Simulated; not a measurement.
```
! title: KRbLi2S2 (built on the sites of a database entry of KLiS): phonons and vibrational spectra
! method: DFT LDA, scalar-relativistic, plane waves, PAW
! program: unnamed code
! settings of one run: cutoff 420 eV, 6×6×2 k-mesh, 3×3×1 q-mesh, fixed occupations
! cost: 5 runs, 45 s in all on 8 threads of Intel Xeon Platinum 8559C (Emerald Rapids), shared host (the runs of this entry)
! notes: The structure was built from a prototype and need not be the compound’s stable phase. The program’s warnings: phonon interpolation lacks quadrupole term. The q mesh is too sparse to interpolate, so only the solved wavevectors are given. The program warns that the interpolation holds no quadrupole term, so branches close to Γ can be off in this crystal. The starting cell was built on a prototype and not taken from a measurement, so the phase need not exist. With the macroscopic field of the longitudinal modes the top of the zone-centre spectrum lies at 462 cm⁻¹, against 400 cm⁻¹ without it. [rest of the remark cut]
! space group after relaxation (within 0.01 Å): P-3m1
! volume per atom: 22.0 Å³
! gap on the k-mesh: 2.62 eV
! highest optical mode at the zone centre (no LO-TO term): 400 cm⁻¹
! top of the zone-centre spectrum with the field: 462 cm⁻¹
! lowest optical zone-centre mode: 80.6 cm⁻¹
! mean high-frequency dielectric constant: 3.76
! mean static dielectric constant: 7.91
! largest Born charge (third of the trace): -2.00 e
! lowest mode on the q mesh (acoustic modes at Γ apart): 64.3 cm⁻¹
! imaginary modes on the 3×3×1 q mesh: none
CELL_PARAMETERS angstrom
4.12398 0.00000 0.00000
-2.06199 3.57147 0.00000
0.00000 0.00000 8.97797
ATOMIC_POSITIONS crystal
Rb 0.00000 0.00000 0.00000
K 0.00000 0.00000 0.50000
Li 0.66667 0.33333 0.26361
Li 0.33333 0.66667 0.73639
S 0.33333 0.66667 0.26128
S 0.66667 0.33333 0.73872
```

[Logs are printed without paths, hosts, clocks, repeated set-up lines and the standing remarks that a program may print on its own settings, such as how far it seeks lower states.]

[Hosts, paths, dates, database ids (printed as entryN), source tags and the programs' standing remarks are cut or masked in the printed files.]
